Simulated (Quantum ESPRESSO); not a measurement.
# In2S2, 1 layer: a series in biaxial strain, part 5 of 8

Wanted: a table for In2S2, 1 layer against biaxial strain, and what can be fitted to it.

Quantum ESPRESSO 7.5; plane-wave DFT, PBE, GBRV ultrasoft pseudopotentials.

So far. Step 3 (Relaxing the ions, -4 %): The relaxation lowers the energy by 16 meV an atom. Step 6 (Bands along a path, -4 %): Along this path the valence top lies between K and Γ and the conduction bottom at Γ.

## Step 7: Relaxing the ions, -3 %

m1.relax.in reads:

```
&control
  prefix = 'm1.relax'
  outdir = './out'
  pseudo_dir = './pseudo'
  nstep = 40
  forc_conv_thr = 0.0003
  calculation = 'relax'
  tstress = .true.
/
&system
  ibrav = 0
  nat = 4
  ntyp = 2
  ecutwfc = 50
  ecutrho = 250
  occupations = 'smearing'
  smearing = 'fd'
  degauss = 0.002
/
&electrons
  conv_thr = 1e-09
  mixing_beta = 0.4
  electron_maxstep = 120
  mixing_mode = 'plain'
/
&ions
/
ATOMIC_SPECIES
  S   32.0600  s_pbe_v1.4.uspp.F.UPF
  In  114.8180  in_pbe_v1.4.uspp.F.UPF
CELL_PARAMETERS angstrom
  3.79806676556000 0.00000000000000 0.00000000000000
  -1.89903338278000 3.28922230413000 0.00000000000000
  0.00000000000000 0.00000000000000 20.01255609800000
ATOMIC_POSITIONS crystal
  S   0.333333333300 0.666666666700 0.370537167500
  In  0.000000000000 0.000000000000 0.429412150600
  In  0.000000000000 0.000000000000 0.570587849400
  S   0.333333333300 0.666666666700 0.629462832500
K_POINTS automatic
  12 12 1 0 0 0
```

Command:

```
$ OMP_NUM_THREADS=1 mpirun -n 4 pw.x -nk 4 -in m1.relax.in > m1.relax.out
```

What it wrote:

```text
[banner, memory and clock lines left out]
Program PWSCF v.7.5 starts
[...]
Message from routine setup:
[...]
number of electrons       =        38.00
     number of Kohn-Sham states=           23
     kinetic-energy cutoff     =      50.0000  Ry
     charge density cutoff     =     250.0000  Ry
[...]
number of k points=    19  Fermi-Dirac smearing, width (Ry)=  0.0020
[...]
Dense  grid:   112403 G-vectors     FFT dimensions: (  40,  40, 192)
[...]
negative rho (up, down):  4.533E-04 0.000E+00
     Starting wfcs are   26 randomized atomic wfcs
[...]
negative rho (up, down):  3.962E-04 0.000E+00
[...]
estimated scf accuracy    <       3.91851229 Ry
[...]
negative rho (up, down):  4.469E-04 0.000E+00
[...]
estimated scf accuracy    <       0.05582598 Ry
[...]
negative rho (up, down):  4.875E-04 0.000E+00
[...]
estimated scf accuracy    <       0.01910529 Ry
[...]
negative rho (up, down):  5.196E-04 0.000E+00
[...]
estimated scf accuracy    <       0.00590320 Ry
[...]
negative rho (up, down):  5.308E-04 0.000E+00
[...]
estimated scf accuracy    <       0.00044436 Ry
[...]
negative rho (up, down):  5.405E-04 0.000E+00
[...]
estimated scf accuracy    <       0.00008672 Ry
[...]
negative rho (up, down):  5.439E-04 0.000E+00
[...]
estimated scf accuracy    <       0.00004205 Ry
[...]
negative rho (up, down):  5.459E-04 0.000E+00
[...]
estimated scf accuracy    <       0.00000780 Ry
[...]
negative rho (up, down):  5.473E-04 0.000E+00
[...]
estimated scf accuracy    <       0.00000260 Ry
[...]
negative rho (up, down):  5.482E-04 0.000E+00
[...]
estimated scf accuracy    <       0.00000202 Ry
[...]
negative rho (up, down):  5.488E-04 0.000E+00
[...]
estimated scf accuracy    <       0.00000021 Ry
[...]
negative rho (up, down):  5.491E-04 0.000E+00
[...]
estimated scf accuracy    <          3.2E-09 Ry
[...]
negative rho (up, down):  5.493E-04 0.000E+00
[...]
estimated scf accuracy    <          5.8E-09 Ry
[...]
negative rho (up, down):  5.494E-04 0.000E+00
[...]
estimated scf accuracy    <          2.4E-09 Ry
[...]
negative rho (up, down):  5.496E-04 0.000E+00
[...]
the Fermi energy is    -0.2815 ev
!    total energy              =    -315.30504220 Ry
     estimated scf accuracy    <          1.7E-11 Ry
     smearing contrib. (-TS)   =       0.00000000 Ry
     internal energy E=F+TS    =    -315.30504220 Ry
[...]
one-electron contribution =   -1237.65475239 Ry
     hartree contribution      =     633.92820465 Ry
     xc contribution           =     -92.55874581 Ry
     ewald contribution        =     380.98025135 Ry
     convergence has been achieved in  15 iterations
     negative rho (up, down):  5.496E-04 0.000E+00
[...]
Total force =     0.040639     Total SCF correction =     0.000012
[...]
negative rho (up, down):  5.496E-04 0.000E+00
[...]
negative rho (up, down):  5.525E-04 0.000E+00
[...]
negative rho (up, down):  5.587E-04 0.000E+00
[...]
estimated scf accuracy    <       0.00061832 Ry
[...]
negative rho (up, down):  5.618E-04 0.000E+00
[...]
estimated scf accuracy    <       0.00052615 Ry
[...]
negative rho (up, down):  5.640E-04 0.000E+00
[...]
estimated scf accuracy    <       0.00000840 Ry
[...]
negative rho (up, down):  5.654E-04 0.000E+00
[...]
estimated scf accuracy    <       0.00000410 Ry
[...]
negative rho (up, down):  5.662E-04 0.000E+00
[...]
estimated scf accuracy    <       0.00000048 Ry
[...]
negative rho (up, down):  5.667E-04 0.000E+00
[...]
estimated scf accuracy    <          7.8E-09 Ry
[...]
negative rho (up, down):  5.670E-04 0.000E+00
[...]
estimated scf accuracy    <          5.5E-09 Ry
[...]
negative rho (up, down):  5.672E-04 0.000E+00
[...]
estimated scf accuracy    <          1.0E-09 Ry
[...]
negative rho (up, down):  5.675E-04 0.000E+00
[...]
the Fermi energy is    -0.2972 ev
!    total energy              =    -315.30635822 Ry
     estimated scf accuracy    <          3.1E-11 Ry
     smearing contrib. (-TS)   =       0.00000000 Ry
     internal energy E=F+TS    =    -315.30635822 Ry
[...]
one-electron contribution =   -1237.89473286 Ry
     hartree contribution      =     634.03183088 Ry
     xc contribution           =     -92.54439388 Ry
     ewald contribution        =     381.10093764 Ry
     convergence has been achieved in   9 iterations
     negative rho (up, down):  5.675E-04 0.000E+00
[...]
Total force =     0.024354     Total SCF correction =     0.000036
[...]
negative rho (up, down):  5.675E-04 0.000E+00
[...]
negative rho (up, down):  5.674E-04 0.000E+00
[...]
negative rho (up, down):  5.723E-04 0.000E+00
[...]
estimated scf accuracy    <       0.00040260 Ry
[...]
negative rho (up, down):  5.748E-04 0.000E+00
[...]
estimated scf accuracy    <       0.00036417 Ry
[...]
negative rho (up, down):  5.765E-04 0.000E+00
[...]
estimated scf accuracy    <       0.00000613 Ry
[...]
negative rho (up, down):  5.777E-04 0.000E+00
[...]
estimated scf accuracy    <       0.00000356 Ry
[...]
negative rho (up, down):  5.784E-04 0.000E+00
[...]
estimated scf accuracy    <       0.00000041 Ry
[...]
negative rho (up, down):  5.788E-04 0.000E+00
[...]
estimated scf accuracy    <       0.00000001 Ry
[...]
negative rho (up, down):  5.790E-04 0.000E+00
[...]
estimated scf accuracy    <          4.1E-09 Ry
[...]
negative rho (up, down):  5.791E-04 0.000E+00
[...]
estimated scf accuracy    <          1.1E-09 Ry
[...]
negative rho (up, down):  5.793E-04 0.000E+00
[...]
the Fermi energy is    -0.3127 ev
!    total energy              =    -315.30703139 Ry
     estimated scf accuracy    <          6.9E-11 Ry
     smearing contrib. (-TS)   =       0.00000000 Ry
     internal energy E=F+TS    =    -315.30703139 Ry
[...]
one-electron contribution =   -1237.35595753 Ry
     hartree contribution      =     633.74685443 Ry
     xc contribution           =     -92.52964917 Ry
     ewald contribution        =     380.83172087 Ry
     convergence has been achieved in   9 iterations
     negative rho (up, down):  5.793E-04 0.000E+00
[...]
Total force =     0.010558     Total SCF correction =     0.000030
[...]
negative rho (up, down):  5.793E-04 0.000E+00
[...]
negative rho (up, down):  5.777E-04 0.000E+00
[...]
negative rho (up, down):  5.794E-04 0.000E+00
[...]
estimated scf accuracy    <          8.2E-11 Ry
[...]
negative rho (up, down):  5.795E-04 0.000E+00
[...]
the Fermi energy is    -0.3056 ev
!    total energy              =    -315.30729000 Ry
     estimated scf accuracy    <          8.3E-12 Ry
     smearing contrib. (-TS)   =       0.00000000 Ry
     internal energy E=F+TS    =    -315.30729000 Ry
[...]
one-electron contribution =   -1234.11541229 Ry
     hartree contribution      =     632.11766066 Ry
     xc contribution           =     -92.51462473 Ry
     ewald contribution        =     379.20508636 Ry
     convergence has been achieved in  10 iterations
     negative rho (up, down):  5.795E-04 0.000E+00
[...]
Total force =     0.008026     Total SCF correction =     0.000008
[...]
negative rho (up, down):  5.795E-04 0.000E+00
[...]
negative rho (up, down):  5.775E-04 0.000E+00
[...]
negative rho (up, down):  5.758E-04 0.000E+00
[...]
estimated scf accuracy    <       0.00013898 Ry
[...]
negative rho (up, down):  5.752E-04 0.000E+00
[...]
estimated scf accuracy    <       0.00011177 Ry
[...]
negative rho (up, down):  5.749E-04 0.000E+00
[...]
estimated scf accuracy    <       0.00000159 Ry
[...]
negative rho (up, down):  5.748E-04 0.000E+00
[...]
estimated scf accuracy    <       0.00000109 Ry
[...]
negative rho (up, down):  5.747E-04 0.000E+00
[...]
estimated scf accuracy    <       0.00000004 Ry
[...]
negative rho (up, down):  5.746E-04 0.000E+00
[...]
estimated scf accuracy    <          6.1E-09 Ry
[...]
negative rho (up, down):  5.746E-04 0.000E+00
[...]
estimated scf accuracy    <          3.0E-09 Ry
[...]
negative rho (up, down):  5.745E-04 0.000E+00
[...]
estimated scf accuracy    <          2.1E-10 Ry
[...]
negative rho (up, down):  5.745E-04 0.000E+00
[...]
estimated scf accuracy    <          1.1E-10 Ry
[...]
negative rho (up, down):  5.745E-04 0.000E+00
[...]
the Fermi energy is    -0.3022 ev
!    total energy              =    -315.30738764 Ry
     estimated scf accuracy    <          3.3E-12 Ry
     smearing contrib. (-TS)   =       0.00000000 Ry
     internal energy E=F+TS    =    -315.30738764 Ry
[...]
one-electron contribution =   -1231.69550063 Ry
     hartree contribution      =     630.90910201 Ry
     xc contribution           =     -92.51028064 Ry
     ewald contribution        =     377.98929161 Ry
     convergence has been achieved in  10 iterations
     negative rho (up, down):  5.745E-04 0.000E+00
[...]
Total force =     0.007184     Total SCF correction =     0.000005
[...]
negative rho (up, down):  5.745E-04 0.000E+00
[...]
negative rho (up, down):  5.692E-04 0.000E+00
[...]
negative rho (up, down):  5.659E-04 0.000E+00
[...]
estimated scf accuracy    <       0.00053732 Ry
[...]
negative rho (up, down):  5.647E-04 0.000E+00
[...]
estimated scf accuracy    <       0.00047479 Ry
[...]
negative rho (up, down):  5.641E-04 0.000E+00
[...]
estimated scf accuracy    <       0.00000585 Ry
[...]
negative rho (up, down):  5.638E-04 0.000E+00
[...]
estimated scf accuracy    <       0.00000419 Ry
[...]
negative rho (up, down):  5.636E-04 0.000E+00
[...]
estimated scf accuracy    <       0.00000012 Ry
[...]
negative rho (up, down):  5.634E-04 0.000E+00
[...]
estimated scf accuracy    <       0.00000001 Ry
[...]
negative rho (up, down):  5.633E-04 0.000E+00
[...]
estimated scf accuracy    <          4.3E-10 Ry
[...]
negative rho (up, down):  5.632E-04 0.000E+00
[...]
estimated scf accuracy    <          2.4E-10 Ry
[...]
negative rho (up, down):  5.632E-04 0.000E+00
[...]
estimated scf accuracy    <          5.1E-11 Ry
[...]
negative rho (up, down):  5.631E-04 0.000E+00
[...]
the Fermi energy is    -0.2909 ev
!    total energy              =    -315.30750717 Ry
     estimated scf accuracy    <          9.8E-12 Ry
     smearing contrib. (-TS)   =       0.00000000 Ry
     internal energy E=F+TS    =    -315.30750717 Ry
[...]
one-electron contribution =   -1227.57912110 Ry
     hartree contribution      =     628.85516815 Ry
     xc contribution           =     -92.50466634 Ry
     ewald contribution        =     375.92111212 Ry
     convergence has been achieved in  10 iterations
     negative rho (up, down):  5.631E-04 0.000E+00
[...]
Total force =     0.004638     Total SCF correction =     0.000018
[...]
negative rho (up, down):  5.631E-04 0.000E+00
[...]
negative rho (up, down):  5.556E-04 0.000E+00
[...]
negative rho (up, down):  5.521E-04 0.000E+00
[...]
estimated scf accuracy    <       0.00056558 Ry
[...]
negative rho (up, down):  5.509E-04 0.000E+00
[...]
estimated scf accuracy    <       0.00048031 Ry
[...]
negative rho (up, down):  5.502E-04 0.000E+00
[...]
estimated scf accuracy    <       0.00000508 Ry
[...]
negative rho (up, down):  5.498E-04 0.000E+00
[...]
estimated scf accuracy    <       0.00000437 Ry
[...]
negative rho (up, down):  5.496E-04 0.000E+00
[...]
estimated scf accuracy    <       0.00000010 Ry
[...]
negative rho (up, down):  5.494E-04 0.000E+00
[...]
estimated scf accuracy    <       0.00000001 Ry
[...]
negative rho (up, down):  5.493E-04 0.000E+00
[...]
estimated scf accuracy    <          5.1E-10 Ry
[...]
negative rho (up, down):  5.492E-04 0.000E+00
[...]
estimated scf accuracy    <          6.6E-11 Ry
[...]
negative rho (up, down):  5.492E-04 0.000E+00
[...]
estimated scf accuracy    <          6.2E-11 Ry
[...]
negative rho (up, down):  5.491E-04 0.000E+00
[...]
the Fermi energy is    -0.2755 ev
!    total energy              =    -315.30755540 Ry
     estimated scf accuracy    <          3.0E-12 Ry
     smearing contrib. (-TS)   =      -0.00000000 Ry
     internal energy E=F+TS    =    -315.30755540 Ry
[...]
one-electron contribution =   -1223.68209385 Ry
     hartree contribution      =     626.91223502 Ry
     xc contribution           =     -92.50082110 Ry
     ewald contribution        =     373.96312454 Ry
     convergence has been achieved in  10 iterations
     negative rho (up, down):  5.491E-04 0.000E+00
[...]
Total force =     0.001240     Total SCF correction =     0.000011
[...]
negative rho (up, down):  5.491E-04 0.000E+00
[...]
negative rho (up, down):  5.485E-04 0.000E+00
[...]
negative rho (up, down):  5.480E-04 0.000E+00
[...]
estimated scf accuracy    <       0.00000545 Ry
[...]
negative rho (up, down):  5.478E-04 0.000E+00
[...]
estimated scf accuracy    <       0.00000449 Ry
[...]
negative rho (up, down):  5.477E-04 0.000E+00
[...]
estimated scf accuracy    <       0.00000003 Ry
[...]
negative rho (up, down):  5.477E-04 0.000E+00
[...]
estimated scf accuracy    <       0.00000003 Ry
[...]
negative rho (up, down):  5.476E-04 0.000E+00
[...]
estimated scf accuracy    <          1.9E-09 Ry
[...]
negative rho (up, down):  5.476E-04 0.000E+00
[...]
estimated scf accuracy    <          2.2E-10 Ry
[...]
negative rho (up, down):  5.476E-04 0.000E+00
[...]
estimated scf accuracy    <          3.2E-11 Ry
[...]
negative rho (up, down):  5.475E-04 0.000E+00
[...]
the Fermi energy is    -0.2741 ev
!    total energy              =    -315.30755701 Ry
     estimated scf accuracy    <          6.2E-13 Ry
     smearing contrib. (-TS)   =      -0.00000000 Ry
     internal energy E=F+TS    =    -315.30755701 Ry
[...]
one-electron contribution =   -1223.44934777 Ry
     hartree contribution      =     626.79689864 Ry
     xc contribution           =     -92.50121701 Ry
     ewald contribution        =     373.84610912 Ry
     convergence has been achieved in   8 iterations
     negative rho (up, down):  5.475E-04 0.000E+00
[...]
Total force =     0.000371     Total SCF correction =     0.000002
[...]
negative rho (up, down):  5.475E-04 0.000E+00
[...]
```

The job ended after 5.4 min (4 MPI ranks of Intel Xeon Platinum 8259CL at 2.50GHz (Skylake/Cascade Lake), shared host; peak memory 0.87 GiB).

The steps of the relaxation:

| step | energy less that of the first step (eV) | largest force (eV/Å) |
| --- | --- | --- |
| 1 | 0.0000 | 0.5288 |
| 2 | -0.0179 | 0.3526 |
| 3 | -0.0271 | 0.1908 |
| 4 | -0.0295 | 0.1153 |
| 5 | -0.0306 | 0.1370 |
| 6 | -0.0319 | 0.1285 |
| 7 | -0.0335 | 0.0843 |
| 8 | -0.0342 | 0.0198 |
| 9 | -0.0342 | 0.0051 |

The atoms that moved most (Å):

```csv
atom,dx,dy,dz,length
S1,0.000,0.000,-0.063,0.063
S4,0.000,0.000,0.063,0.063
```

Final coordinates:

```cif
data_structure
_symmetry_space_group_name_H-M 'P 1'
_symmetry_Int_Tables_number 1
_cell_length_a 3.7981
_cell_length_b 3.7981
_cell_length_c 20.0126
_cell_angle_alpha 90.000
_cell_angle_beta 90.000
_cell_angle_gamma 120.000
_cell_volume 250.01
loop_
_atom_site_label
_atom_site_type_symbol
_atom_site_fract_x
_atom_site_fract_y
_atom_site_fract_z
_atom_site_occupancy
S1 S 0.33333 0.66667 0.36740 1
In2 In 0.00000 0.00000 0.42962 1
In3 In 0.00000 0.00000 0.57038 1
S4 S 0.33333 0.66667 0.63260 1
```

The relaxation lowers the energy by 9 meV an atom.

Read from the output:

* free energy: -4289.9779 eV
* Fermi energy: -0.2741 eV

## Step 8: Self-consistent run, -3 %

m1.scf.in reads:

```
&control
  prefix = 'm1.scf'
  outdir = './out'
  pseudo_dir = './pseudo'
  calculation = 'scf'
  tprnfor = .true.
/
&system
  ibrav = 0
  nat = 4
  ntyp = 2
  ecutwfc = 40
  ecutrho = 200
  occupations = 'smearing'
  smearing = 'fd'
  degauss = 0.002
  nbnd = 23
/
&electrons
  conv_thr = 1e-09
  mixing_beta = 0.4
  electron_maxstep = 120
  mixing_mode = 'plain'
/
ATOMIC_SPECIES
  S   32.0600  s_pbe_v1.4.uspp.F.UPF
  In  114.8180  in_pbe_v1.4.uspp.F.UPF
CELL_PARAMETERS angstrom
  3.79806676556000 0.00000000000000 0.00000000000000
  -1.89903338278000 3.28922230413000 0.00000000000000
  0.00000000000000 0.00000000000000 20.01255609800000
ATOMIC_POSITIONS crystal
  S   0.333333333300 0.666666666700 0.367395870700
  In  0.000000000000 0.000000000000 0.429621381900
  In  0.000000000000 0.000000000000 0.570378618100
  S   0.333333333300 0.666666666700 0.632604129300
K_POINTS automatic
  12 12 1 0 0 0
```

Command:

```
$ OMP_NUM_THREADS=1 mpirun -n 4 pw.x -nk 4 -in m1.scf.in > m1.scf.out
```

What it wrote:

```text
[banner, memory and clock lines left out]
Program PWSCF v.7.5 starts
[...]
Message from routine setup:
[...]
number of electrons       =        38.00
     number of Kohn-Sham states=           23
     kinetic-energy cutoff     =      40.0000  Ry
     charge density cutoff     =     200.0000  Ry
[...]
number of k points=    19  Fermi-Dirac smearing, width (Ry)=  0.0020
[...]
Dense  grid:    80409 G-vectors     FFT dimensions: (  36,  36, 180)
[...]
negative rho (up, down):  3.007E-04 0.000E+00
     Starting wfcs are   26 randomized atomic wfcs
[...]
negative rho (up, down):  1.436E-04 0.000E+00
[...]
estimated scf accuracy    <       3.95882935 Ry
[...]
negative rho (up, down):  1.072E-04 0.000E+00
[...]
estimated scf accuracy    <       0.07858876 Ry
[...]
negative rho (up, down):  1.122E-04 0.000E+00
[...]
estimated scf accuracy    <       0.03478034 Ry
[...]
negative rho (up, down):  1.914E-04 0.000E+00
[...]
estimated scf accuracy    <       0.00746001 Ry
[...]
negative rho (up, down):  1.411E-04 0.000E+00
[...]
estimated scf accuracy    <       0.00044222 Ry
[...]
negative rho (up, down):  1.313E-04 0.000E+00
[...]
estimated scf accuracy    <       0.00007800 Ry
[...]
negative rho (up, down):  1.184E-04 0.000E+00
[...]
estimated scf accuracy    <       0.00003527 Ry
[...]
negative rho (up, down):  1.141E-04 0.000E+00
[...]
estimated scf accuracy    <       0.00000752 Ry
[...]
negative rho (up, down):  1.124E-04 0.000E+00
[...]
estimated scf accuracy    <       0.00000269 Ry
[...]
negative rho (up, down):  1.119E-04 0.000E+00
[...]
estimated scf accuracy    <       0.00000180 Ry
[...]
negative rho (up, down):  1.117E-04 0.000E+00
[...]
estimated scf accuracy    <       0.00000009 Ry
[...]
negative rho (up, down):  1.117E-04 0.000E+00
[...]
estimated scf accuracy    <       0.00000005 Ry
[...]
negative rho (up, down):  1.116E-04 0.000E+00
[...]
estimated scf accuracy    <       0.00000001 Ry
[...]
negative rho (up, down):  1.116E-04 0.000E+00
[...]
estimated scf accuracy    <          7.2E-09 Ry
[...]
negative rho (up, down):  1.116E-04 0.000E+00
[...]
estimated scf accuracy    <          1.6E-09 Ry
[...]
negative rho (up, down):  1.116E-04 0.000E+00
[...]
the Fermi energy is    -0.1693 ev
!    total energy              =    -315.30008188 Ry
     estimated scf accuracy    <          2.5E-10 Ry
     smearing contrib. (-TS)   =      -0.00000000 Ry
     internal energy E=F+TS    =    -315.30008188 Ry
[...]
one-electron contribution =   -1223.43746528 Ry
     hartree contribution      =     626.79038368 Ry
     xc contribution           =     -92.49910942 Ry
     ewald contribution        =     373.84610914 Ry
     convergence has been achieved in  16 iterations
     negative rho (up, down):  1.116E-04 0.000E+00
[...]
Total force =     0.000247     Total SCF correction =     0.000095
[...]
```

Run time: 36 s. Hardware: 4 MPI ranks; peak memory 0.62 GiB.

Read from the output:

```
free energy                          : -4289.8762 eV
Fermi energy                         : -0.1693 eV
valence top, on the run's zero       : -1.456 eV
conduction bottom, on the run's zero : 0.6992 eV
gap by band count                    : 2.156 eV
```

(Continued in part 6 of 8.)

[Logs are printed without paths, hosts, clocks, repeated set-up lines and the standing remarks that a program may print on its own settings, such as how far it seeks lower states.]

[Hosts, paths, dates, database ids (printed as entryN), source tags and the programs' standing remarks are cut or masked in the printed files.]

[Maps of the electrostatic potential energy from the unnamed code leave out the sawtooth potential of an applied field or a dipole correction, so their vacuum need not be flat; planar profiles and work functions include it.]
